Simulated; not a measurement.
# Calculated records

```json
{"subject": "PbC (model cell, started as NiAs type): from the cell to its phonons", "lattice_ang": [[3.4934, 0.0, 0.0], [-1.7467, 3.0254, 0.0], [0.0, 0.0, 6.2396]], "atoms": [["Pb", 1.0, 1.0, 1.0], ["Pb", 1.0, 1.0, 0.5], ["C", 0.3333, 0.6667, 0.25], ["C", 0.6667, 0.3333, 0.75]], "method": "DFT PBEsol, scalar-relativistic, plane waves, PAW", "program": "unnamed code", "settings_of_one_run": "cutoff 420 eV, 12×12×6 k-mesh, 3×3×1 q-mesh, Methfessel-Paxton occupations, smearing width 0.15 eV", "cost": "5 runs, 3.5 min in all on 4 threads of Arm Neoverse V2, shared host (the runs of this entry)", "notes": "The structure was built from a prototype and need not be the compound’s stable phase. The q mesh is too sparse to interpolate, so only the solved wavevectors are given. With no gap, or one that is small against the smearing, the frequencies hang on the k mesh and the smearing, most of all near Kohn anomalies. Spin-orbit coupling is left out, which can matter for the heavy elements here. The starting cell was built on a prototype and not taken from a measurement, so the phase need not exist. These are harmonic frequencies at zero temperature: anharmonic shifts, linewidths and thermal expansion are left out.", "results": {"space_group_after_relaxation_within_0p01_a": "P6_3/mmc", "volume_per_atom": "16.5 Å³", "electronic_character": "no gap on this mesh", "highest_optical_mode_at_the_zone_centre_no_lo_to_term": "258 cm⁻¹", "lowest_optical_zone_centre_mode": "28.2 cm⁻¹", "lowest_mode_on_the_q_mesh_acoustic_modes_at_gamma_apart": "19.6 cm⁻¹", "imaginary_modes_on_the_3x3x1_q_mesh": "none"}}
```

[Logs are printed without paths, hosts, clocks, repeated set-up lines and the standing remarks that a program may print on its own settings, such as how far it seeks lower states.]

[Hosts, paths, dates, database ids (printed as entryN), source tags and the programs' standing remarks are cut or masked in the printed files.]
